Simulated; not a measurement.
# Gate voltage at the highest density: graphene 3 layers, ABC

A layer charged from one gate needs a voltage that grows with the carrier density; the slope is e over the total capacitance.

**Method.** Plane waves with PAW datasets (the program's set soft_2), PBE-D3(BJ); isolated slab, charged sheet 4.5 Å from the outer atoms behind model barriers, atoms held, Fermi-Dirac smearing of 0.02585 eV. The voltage is that of the gate against the layer's Fermi level, from the uncharged case, which has no gap over 0.05 eV.

```tsv
run	added electrons (10¹³ per cm²)	gate voltage (V)
run 1	−1.00	−0.82
run 2	−2.00	−1.58
run 3	−4.00	−3.01
run 4	−7.00	−5.08
run 5	−11.00	?
```

Q: Estimate the withheld value from the rows shown.

A least-squares line through the 4 rows shown has slope 0.7079 and intercept −0.1449; no row lies more than 0.03 V off it. The capacitance is 1.602/0.7079 = 2.26 µF/cm², against 1.97 µF/cm² for plates 4.5 Å apart in vacuum; it is the larger, as where the added charge has its centre outside the outer atoms (not examined here). The line misses the origin, so the series is curved at low densities. At −11.00 it gives 0.7079 × (−11.00) + (−0.1449) = −7.93 V, beyond the rows fitted. Rounding and scatter of the rows alone allow about ±0.084 V there.

The run itself gives −7.81 V: a miss of +0.12 V, or 1.5 % of the value. The capacitance rises a little towards the highest density, as where a small density of states, a quantum capacitance in series, grows with doping.

Caveats: The gates are model sheets, not atoms, and low densities sample few k-points.

Measured cost of this study's runs, whether or not they are used above (PBE-D3(BJ), C, 6 atoms, cutoff 420 eV), all on 8 threads of Arm Neoverse V1, shared host:

| run | charge | k-mesh | wall time |
| --- | --- | --- | --- |
| cell relaxation | 0 | 18×18×1 | 7.8 s |
| SCF, bands and DOS | 0 | 114×114×1 | 2 min |
| SCF | +0.005263 | 114×114×1 | 2.5 min |
| SCF | +0.010527 | 114×114×1 | 2.2 min |
| SCF | +0.021054 | 114×114×1 | 2.2 min |
| SCF | +0.036844 | 114×114×1 | 2.3 min |
| SCF | +0.057897 | 114×114×1 | 2.5 min |
| SCF, bands and DOS | -0.010527 | 114×114×1 | 2.4 min |
| SCF, bands and DOS | -0.03158 | 114×114×1 | 2.3 min |

[Logs are printed without paths, hosts, clocks, repeated set-up lines and the standing remarks that a program may print on its own settings, such as how far it seeks lower states.]
